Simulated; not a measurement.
Entries from a set of simulations; values are calculated unless marked as measured.

## Stack of 1T-PtSSe under 2H-MoTe2, shifted by two thirds of the diagonal in a perpendicular field

The cell holds 6 atoms: 1 Se, 1 Pt, 1 S, 2 Te and 1 Mo. Its edges and angles: a = 3.566 Å, b = 3.566 Å, c = 27.140 Å, α = 90.0°, β = 90.0°, γ = 120.0°. Regions: layer 1: 1T-PtSSe, 3 atoms (1 Se, 1 Pt and 1 S); layer 2: 2H-MoTe2, 3 atoms (2 Te and 1 Mo). Vacuum lies along c.

```xyz
6
Lattice="3.5662 0.0000 0.0000 -1.7831 3.0884 0.0000 0.0000 0.0000 27.1405" Properties=species:S:1:pos:R:3
Se    1.7831    1.0295    9.0000
Pt    0.0000    0.0000   10.3941
S     0.0000    2.0589   11.6391
Te    0.0000    0.0000   14.5579
Mo    1.7831    1.0295   16.3466
Te    0.0000    0.0000   18.1405
```

```yaml
method: plane-wave DFT, PBE-D3(BJ), built-in PAW (and 1 further level or step)
program: unnamed code
settings_of_one_run: cutoff 420 eV, 18×18×1 k-mesh, smearing width 0.02585 eV, 2 layers, PAW set soft 2
cost: 4 runs, 7.5 min in all on 4 threads of Arm Neoverse N1, shared host (the runs of this entry)
notes: The program’s warnings: xc potential rough in thin density. Semilocal functionals give gaps that are too small, and excitons are not included. Spin-orbit coupling is left out, which matters for the bands of elements this heavy.
gap_without_field: 0.413 eV
ionisation_energy_upper_face: 4.86 eV
electron_affinity_upper_face: 4.45 eV
step_between_the_vacuum_levels: 0.345 eV
equivalent_conductor_thickness_atoms_held: 11.3 Å
```

The induced dipole equals that of a perfect conductor 11.28 Å thick, while the outer atoms lie 9.14 Å apart; an out-of-plane ε follows only once a thickness t is chosen, by 1 − 1/ε = 11.28 Å / t. The two faces differ: the vacuum level above lies 0.34 eV higher than the one below.

[Logs are printed without paths, hosts, clocks, repeated set-up lines and the standing remarks that a program may print on its own settings, such as how far it seeks lower states.]

[Hosts, paths, dates, database ids (printed as entryN), source tags and the programs' standing remarks are cut or masked in the printed files.]

[Maps of the electrostatic potential energy from the program leave out the sawtooth potential of an applied field or a dipole correction, so their vacuum need not be flat; planar profiles and work functions include it.]
